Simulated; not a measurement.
# A CdS/ZnSe heterostructure: alignment and tunnelling, part 2 of 3

Aim: the band alignment of CdS/ZnSe and what a thin layer of the second crystal passes. The lead is CdS zinc blende(001) and the layer set into it ZnSe zinc blende(001), on a common net of side 4.059 Å (-3.4 % and +0.0 % against typed lattice constants near PBE's). Layer spacings come from each crystal relaxed along the normal on that net, and the joins take bond lengths estimated from both crystals. The first steps treat the bulk crystals alone.

PBE DFT, plane waves, PAW files (the session's first sound run).

So far, slowest decay in the lead, at its filling level (Å⁻¹): step 6 (transmission through the layer, stack CdS 12 / ZnSe 2 …) 0.0902.

### Step 8. T(E) of the stack, stack CdS 12 / ZnSe 8, barrier thickness 11.8 Å

System of this step: CdS (12) / ZnSe (8). The cell holds 20 atoms: 6 Cd, 6 S, 4 Zn and 4 Se. Its edges and angles: a = 4.059 Å, b = 4.059 Å, c = 29.943 Å, α = 90.0°, β = 90.0°, γ = 90.0°. Regions: 0: CdS, 12 atoms (6 Cd and 6 S); 1: ZnSe, 8 atoms (4 Zn and 4 Se). The structure's axis is c.

Input file input.yaml:

```yaml
crystal:
  lattice:
    - [4.059, 0.0, 0.0]
    - [0.0, 4.059, 0.0]
    - [0.0, 0.0, 29.9425770191]
  atoms:
    - { symbol: Cd, position: [0.0, 0.0, 0.0] }
    - { symbol: S, position: [0.5, 0.0, 0.0516012061] }
    - { symbol: Cd, position: [0.5, 0.5, 0.1032024122] }
    - { symbol: S, position: [0.0, 0.5, 0.1548036184] }
    - { symbol: Cd, position: [0.0, 0.0, 0.2064048245] }
    - { symbol: S, position: [0.5, 0.0, 0.2580060306] }
    - { symbol: Cd, position: [0.5, 0.5, 0.3096072367] }
    - { symbol: S, position: [0.0, 0.5, 0.3612084429] }
    - { symbol: Cd, position: [0.0, 0.0, 0.412809649] }
    - { symbol: S, position: [0.5, 0.0, 0.4644108551] }
    - { symbol: Cd, position: [0.5, 0.5, 0.5160120612] }
    - { symbol: S, position: [0.0, 0.5, 0.5676132674] }
    - { symbol: Zn, position: [0.0, 0.0, 0.6059673485] }
    - { symbol: Se, position: [0.5, 0.0, 0.653747915] }
    - { symbol: Zn, position: [0.5, 0.5, 0.7015284814] }
    - { symbol: Se, position: [0.0, 0.5, 0.7493090478] }
    - { symbol: Zn, position: [0.0, 0.0, 0.7970896143] }
    - { symbol: Se, position: [0.5, 0.0, 0.8448701807] }
    - { symbol: Zn, position: [0.5, 0.5, 0.8926507471] }
    - { symbol: Se, position: [0.0, 0.5, 0.9404313136] }
kpoints:
  mp_grid: { grid: [6, 6, 1] }
scf:
  occupations: { method: fermi_dirac, width: 0.02585 }
  max_iter: 120
hamiltonian:
  xc: pbe
output:
  eigenvalues: true
  transmission:
    leads: [[5, 7]]
    kpoints: [[0.0, 0.0]]
    e_range: [-2.0, 2.5]
    de: 0.06
  write_potential: true
  write_density: true
  volumetric_format: npy
```

Command:

```console
> dft run input.yaml --threads 4 --pin off --max-ram 10240MiB --backend cpu --events-out ev --progress --plain --runs-dir out
```

It took 35 s on 4 threads of Intel Xeon Platinum 8124M at 3.00GHz (Skylake/Cascade Lake), shared host; peak memory 2.4 GiB.

One spin. The transmission, mean over the listed wavevectors by energy, zero at the Fermi level:

```tsv
energy (eV)	transmission, mean over the listed wavevectors
-2.00	1.64
-1.88	1.56
-1.76	1.72
-1.64	2.17
-1.52	2.96
-1.40	2.38
-1.28	1.72
-1.16	1.18
-1.04	0.511
-0.92	0.463
-0.80	0
-0.68	0
-0.56	0
-0.44	0
-0.32	0
-0.20	0
-0.08	0
-0.02	0
0.04	0
0.16	0
0.34	0.328
0.46	0.486
0.58	0.601
0.70	0.687
0.82	0.755
0.94	0.809
1.06	0.855
1.18	0.895
1.30	0.928
1.42	0.956
1.54	0.977
1.66	0.990
1.78	0.994
1.90	0.991
2.02	0.981
2.14	0.966
2.26	0.947
2.38	0.923
2.50	0.866
```

At the listed wavevectors the lead's channels close after -0.86 eV and open again at +0.22 eV (grid energies). At +0.42 eV, 0.2 eV over the upper of these grid energies, the mean transmission is 0.44, and at -1.06 eV it is 0.61. In the worse lead the potential repeats within 7.3 meV, which the program lets pass.

### Step 9. Transmission through the layer, stack CdS 12 / ZnSe 12, barrier thickness 17.52 Å

System of this step: CdS (12) / ZnSe (12). The cell holds 24 atoms: 6 Cd, 6 S, 6 Zn and 6 Se. Its edges and angles: a = 4.059 Å, b = 4.059 Å, c = 35.665 Å, α = 90.0°, β = 90.0°, γ = 90.0°. Regions: 0: CdS, 12 atoms (6 Cd and 6 S); 1: ZnSe, 12 atoms (6 Zn and 6 Se). The structure's axis is c.

Input file input.yaml:

```yaml
crystal:
  lattice:
    - [4.059, 0.0, 0.0]
    - [0.0, 4.059, 0.0]
    - [0.0, 0.0, 35.6652701809]
  atoms:
    - { symbol: Cd, position: [0.0, 0.0, 0.0] }
    - { symbol: S, position: [0.5, 0.0, 0.0433215024] }
    - { symbol: Cd, position: [0.5, 0.5, 0.0866430049] }
    - { symbol: S, position: [0.0, 0.5, 0.1299645073] }
    - { symbol: Cd, position: [0.0, 0.0, 0.1732860097] }
    - { symbol: S, position: [0.5, 0.0, 0.2166075121] }
    - { symbol: Cd, position: [0.5, 0.5, 0.2599290146] }
    - { symbol: S, position: [0.0, 0.5, 0.303250517] }
    - { symbol: Cd, position: [0.0, 0.0, 0.3465720194] }
    - { symbol: S, position: [0.5, 0.0, 0.3898935218] }
    - { symbol: Cd, position: [0.5, 0.5, 0.4332150243] }
    - { symbol: S, position: [0.0, 0.5, 0.4765365267] }
    - { symbol: Zn, position: [0.0, 0.0, 0.5087364799] }
    - { symbol: Se, position: [0.5, 0.0, 0.5488503857] }
    - { symbol: Zn, position: [0.5, 0.5, 0.5889642916] }
    - { symbol: Se, position: [0.0, 0.5, 0.6290781974] }
    - { symbol: Zn, position: [0.0, 0.0, 0.6691921033] }
    - { symbol: Se, position: [0.5, 0.0, 0.7093060091] }
    - { symbol: Zn, position: [0.5, 0.5, 0.749419915] }
    - { symbol: Se, position: [0.0, 0.5, 0.7895338209] }
    - { symbol: Zn, position: [0.0, 0.0, 0.8296477267] }
    - { symbol: Se, position: [0.5, 0.0, 0.8697616326] }
    - { symbol: Zn, position: [0.5, 0.5, 0.9098755384] }
    - { symbol: Se, position: [0.0, 0.5, 0.9499894443] }
kpoints:
  mp_grid: { grid: [6, 6, 1] }
scf:
  occupations: { method: fermi_dirac, width: 0.02585 }
  max_iter: 120
hamiltonian:
  xc: pbe
output:
  eigenvalues: true
  dos: { projected: true, e_range: [-5, 7], de: 0.05 }
  transmission:
    leads: [[5, 7]]
    kpoints: [[0.0, 0.0]]
    e_range: [-2.0, 2.5]
    de: 0.06
  write_potential: true
  write_density: true
  volumetric_format: npy
checkpoint:
  write: b12.run
  compress: false
  write_wavefunctions: false
```

Run time: 54 s. Hardware: 4 threads; peak memory 3.2 GiB.

One spin. Transmission, mean over the listed wavevectors against energy, zero at the Fermi level:

```tsv
energy (eV)	transmission, mean over the listed wavevectors
-2.00	2.97
-1.82	1.60
-1.70	1.72
-1.52	2.87
-1.40	1.87
-1.22	1.63
-1.04	1.64
-0.92	0.694
-0.74	0
-0.62	0
-0.44	0
-0.32	0
-0.14	0
-0.02	0
0.04	0
0.16	0.00725
0.34	0.156
0.46	0.262
0.64	0.431
0.82	0.610
0.94	0.726
1.12	0.875
1.24	0.943
1.42	0.990
1.54	0.994
1.72	0.984
1.90	0.984
2.02	0.992
2.14	0.999
2.20	0.996
2.32	0.960
2.50	0.726
```

At the listed wavevectors the lead's channels close after -0.86 eV and open again at +0.16 eV (grid energies). At +0.36 eV, 0.2 eV over the upper of these grid energies, the mean transmission is 0.17, and at -1.06 eV it is 1.6. In the worse lead the potential repeats within 13 meV, which the program lets pass.

### Step 10. Side by side

Times are for 4 threads of Intel Xeon Platinum 8124M at 3.00GHz (Skylake/Cascade Lake), shared host. The series side by side:

```tsv
no.	barrier thickness (Å)	potential step in the lower lead (meV)	time	memory (GiB)
1	3.21	5.2	20 s	1.5
2	8.94	7.4	35 s	2.2
3	11.8	7.3	35 s	2.4
4	17.52	13	54 s	3.2
```

The runs together. Transmission, mean over the listed wavevectors against energy, zero at the Fermi level:

```tsv
energy (eV)	3.21	8.94	11.8	17.52
-2.00	1.55	2.63	1.64	2.97
-1.82	1.61	2.23	1.61	1.60
-1.64	1.64	1.73	2.17	2.02
-1.46	1.65	1.60	2.82	2.29
-1.28	1.64	1.57	1.72	1.60
-1.10	1.55	1.54	0.797	1.67
-0.92	0.566	1.90	0.463	0.694
-0.74	0.261	0	0	0
-0.56	0	0	0	0
-0.38	0	0	0	0
-0.20	0	0	0	0
-0.02	0	0	0	0
0.16	0	0	0	0.00725
0.34	0.665	0.457	0.328	0.156
0.52	0.938	0.686	0.548	0.317
0.70	0.964	0.793	0.687	0.490
0.88	0.972	0.854	0.783	0.669
1.06	0.974	0.893	0.855	0.830
1.24	0.975	0.924	0.912	0.943
1.42	0.975	0.950	0.956	0.990
1.60	0.974	0.972	0.984	0.991
1.78	0.974	0.990	0.994	0.982
1.96	0.974	0.997	0.986	0.988
2.14	0.973	0.989	0.966	0.999
2.32	0.972	0.950	0.936	0.960
2.50	0.968	0.828	0.866	0.726
```

### Step 11. Band offsets

This step: Band offsets by the line-up of averaged potentials, PBE DFT, plane waves, PAW files.

The middles of both crystals in the thickest stack are taken as bulk-like. The averaged potential there ties each bulk run's band edges to one scale.

Input file align.yaml:

```yaml
offset:
  left: { bulk: { run: CdS.run }, window: [5.276, 11.324], period: 3.0901 }
  right: { bulk: { run: ZnSe.run }, window: [23.328, 29.051], period: 2.8613 }
  interface: { run: b12.run, axis: 3 }
```

Command:

```console
> dft align-bands align.yaml -- --threads 4 --pin off
```

Elapsed: 0.1 s, on 4 threads.

This step gave:

```yaml
valence_band_offset: 0.4863 eV
conduction_band_offset: 0.6330 eV
line_up_of_the_mean_potentials: 0.2699 eV
climb_of_the_potential_across_the_left_window: -0.009277 eV
climb_of_the_potential_across_the_right_window: -0.003675 eV
```

The valence offset is +0.49 eV. Inside the windows the averaged potential varies by 0.0093 eV at most, within the program's limit of 0.03 eV. By hand: the valence edge lies +1.154 eV from the mean potential in the first crystal and +1.371 eV in the second, and the means differ by +0.270 eV across the join, so the offset is (+1.371) − (+1.154) + (+0.270) = +0.486 eV.

### Step 12. The alignment as a diagram

This step: Band alignment, PBE DFT, plane waves, PAW files.

No new run: the edges on one scale.

The band alignment (eV, zero at the valence edge of the left side):

```tsv
	conduction bottom	valence top
CdS (PBE)	1.00	0.00
ZnSe (PBE)	1.63	0.49
```

### Step 13. Relaxing the interfaces

This step: PBE DFT, plane waves, PAW files.

The stack is relaxed at a fixed cell, since the spacings at the joins were only estimated. The total length stays as laid. The atoms in the middle of the lead are held.

input.yaml, as its differences from that of step 9:

```diff
@@ -33,3 +33,3 @@
 scf:
-  occupations: { method: fermi_dirac, width: 0.02585 }
+  occupations: { method: fixed }
   max_iter: 120
@@ -37,16 +37,7 @@
   xc: pbe
+relax:
+  f_tol: 0.03
+  max_steps: 40
+  constraints: [{ sites: [2, 3, 4, 5, 6, 7, 8, 9] }]
 output:
-  eigenvalues: true
-  dos: { projected: true, e_range: [-5, 7], de: 0.05 }
-  transmission:
-    leads: [[5, 7]]
-    kpoints: [[0.0, 0.0]]
-    e_range: [-2.0, 2.5]
-    de: 0.06
-  write_potential: true
-  write_density: true
-  volumetric_format: npy
-checkpoint:
-  write: b12.run
-  compress: false
-  write_wavefunctions: false
+  forces: true
```

Command:

```console
> dft run input.yaml --threads 4 --pin off --max-ram 10240MiB --backend cpu --events-out ev --progress --plain --runs-dir out
```

Run time: 99 s. Hardware: 4 threads; peak memory 3 GiB.

The steps of the relaxation:

```tsv
step	energy less that of the first step (eV)	largest force component (eV/Å)
1	0.0000	0.4762
2	-0.0336	0.3138
3	-0.0480	0.0612
4	-0.0486	0.0157
```

Forces are held to the 4 operations that the run works with; a distortion that breaks them can't arise in this run.

The atoms that moved most (Å):

```tsv
atom	dx	dy	dz	length
Zn13	0.000	0.000	0.121	0.121
Se14	0.000	0.000	0.114	0.114
Zn15	0.000	0.000	0.109	0.109
Se16	0.000	0.000	0.108	0.108
Zn17	0.000	0.000	0.105	0.105
Se18	0.000	0.000	0.104	0.104
Zn19	0.000	0.000	0.101	0.101
Se20	0.000	0.000	0.100	0.100
```

Numbers from this step:

```
free energy  : -107684.0876 eV
Fermi energy : 6.649 eV
```

The largest force component on a free atom ends at 0.016 eV/Å.

### Step 14. T(E) with relaxed joins, stack CdS 12 / ZnSe 12, barrier thickness 17.52 Å

This step: PBE DFT, plane waves, PAW files; ballistic transmission by layer matching, the first crystal as both leads.

T(E) again on the relaxed positions.

Input file input.yaml:

```yaml
crystal:
  lattice:
    - [4.059, 0.0, 0.0]
    - [0.0, 4.059, 0.0]
    - [0.0, 0.0, 35.6652701809]
  atoms:
    - { symbol: Cd, position: [0.0, 0.0, 1.78129e-05] }
    - { symbol: S, position: [0.5, 0.0, 0.043319623] }
    - { symbol: Cd, position: [0.5, 0.5, 0.0866430049] }
    - { symbol: S, position: [0.0, 0.5, 0.1299645073] }
    - { symbol: Cd, position: [0.0, 0.0, 0.1732860097] }
    - { symbol: S, position: [0.5, 0.0, 0.2166075121] }
    - { symbol: Cd, position: [0.5, 0.5, 0.2599290146] }
    - { symbol: S, position: [0.0, 0.5, 0.303250517] }
    - { symbol: Cd, position: [0.0, 0.0, 0.3465720194] }
    - { symbol: S, position: [0.5, 0.0, 0.3898935218] }
    - { symbol: Cd, position: [0.5, 0.5, 0.4331449601] }
    - { symbol: S, position: [0.0, 0.5, 0.4766312877] }
    - { symbol: Zn, position: [0.0, 0.0, 0.5121320436] }
    - { symbol: Se, position: [0.5, 0.0, 0.5520485875] }
    - { symbol: Zn, position: [0.5, 0.5, 0.5920234197] }
    - { symbol: Se, position: [0.0, 0.5, 0.6321045536] }
    - { symbol: Zn, position: [0.0, 0.0, 0.6721413094] }
    - { symbol: Se, position: [0.5, 0.0, 0.712218539] }
    - { symbol: Zn, position: [0.5, 0.5, 0.7522654765] }
    - { symbol: Se, position: [0.0, 0.5, 0.7923410006] }
    - { symbol: Zn, position: [0.0, 0.0, 0.8323998586] }
    - { symbol: Se, position: [0.5, 0.0, 0.8724748761] }
    - { symbol: Zn, position: [0.5, 0.5, 0.912608042] }
    - { symbol: Se, position: [0.0, 0.5, 0.9523143225] }
kpoints:
  mp_grid: { grid: [6, 6, 1] }
scf:
  occupations: { method: fermi_dirac, width: 0.02585 }
  max_iter: 120
hamiltonian:
  xc: pbe
output:
  eigenvalues: true
  dos: null
  transmission:
    leads: [[5, 7]]
    kpoints: [[0.0, 0.0]]
    e_range: [-2.0, 2.5]
    de: 0.06
  write_potential: true
  write_density: true
  volumetric_format: npy
checkpoint:
  write: relaxed.run
  compress: false
  write_wavefunctions: false
```

The job ended after 48 s (4 threads; peak memory 3.2 GiB; 3.1 min of CPU time).

This step gave:

```yaml
free_energy: -107684.0880 eV
fermi_energy: 7.078 eV
potential_step_in_the_lower_lead: 2.5 meV
```

One spin. Transmission, mean over the listed wavevectors against energy, zero at the Fermi level:

energy (eV), transmission, mean over the listed wavevectors and a bar:
```
    -2.00       2.50 ##########################
    -1.88       2.07 #####################
    -1.76       2.24 #######################
    -1.64       2.88 #############################
    -1.58       2.93 ##############################
    -1.52       2.61 ###########################
    -1.40       2.15 ######################
    -1.28       2.12 ######################
    -1.16       2.53 ##########################
    -1.10       2.85 #############################
    -1.04       2.56 ##########################
    -0.92       0.89 #########
    -0.80       0.33 ###
    -0.68       0.00 
    -0.56       0.00 
    -0.44       0.00 
    -0.32       0.00 
    -0.20       0.00 
    -0.08       0.00 
    -0.02       0.00 
     0.04       0.00 
     0.16       0.00 
     0.34       0.12 #
     0.46       0.28 ###
     0.58       0.44 #####
     0.70       0.60 ######
     0.82       0.73 #######
     0.94       0.84 #########
     1.06       0.91 #########
     1.18       0.96 ##########
     1.30       0.99 ##########
     1.42       1.00 ##########
     1.54       1.00 ##########
     1.66       0.99 ##########
     1.78       0.99 ##########
     1.90       0.99 ##########
     2.02       0.99 ##########
     2.14       1.00 ##########
     2.26       1.00 ##########
     2.38       0.99 ##########
     2.50       0.97 ##########
```

At the listed wavevectors the lead's channels close after -0.80 eV and open again at +0.28 eV (grid energies). At +0.48 eV, 0.2 eV over the upper of these grid energies, the mean transmission is 0.31, and at -1.00 eV it is 1.7. In the worse lead the potential repeats within 2.5 meV, which the program lets pass.

### Step 15. Band offsets on the relaxed joins

This step: Band offsets by the line-up of averaged potentials, PBE DFT, plane waves, PAW files.

The spacings at the joins set the interface dipole, so the alignment is repeated on the relaxed stack.

Input file align.yaml:

```yaml
offset:
  left: { bulk: { run: CdS.run }, window: [5.276, 11.324], period: 3.0901 }
  right: { bulk: { run: ZnSe.run }, window: [23.328, 29.051], period: 2.8613 }
  interface: { run: relaxed.run, axis: 3 }
```

Command:

```console
> dft align-bands align.yaml -- --threads 4 --pin off
```

Run time: 0.1 s. Hardware: 4 threads.

This step gave:

| Quantity | Value |
| --- | --- |
| valence-band offset | 0.3301 eV |
| conduction-band offset | 0.4768 eV |
| line-up of the mean potentials | 0.1136 eV |
| climb of the potential across the left window | -9.00e-4 eV |
| climb of the potential across the right window | 0.006590 eV |

The valence offset is +0.33 eV. Inside the windows the averaged potential varies by 0.0068 eV at most, within the program's limit of 0.03 eV. By hand: the valence edge lies +1.154 eV from the mean potential in the first crystal and +1.371 eV in the second, and the means differ by +0.114 eV across the join, so the offset is (+1.371) − (+1.154) + (+0.114) = +0.330 eV.

(Continued in part 3 of 3.)

[Logs are printed without paths, hosts, clocks, repeated set-up lines and the standing remarks that a program may print on its own settings, such as how far it seeks lower states.]

[Hosts, paths, dates, database ids (printed as entryN), source tags and the programs' standing remarks are cut or masked in the printed files.]
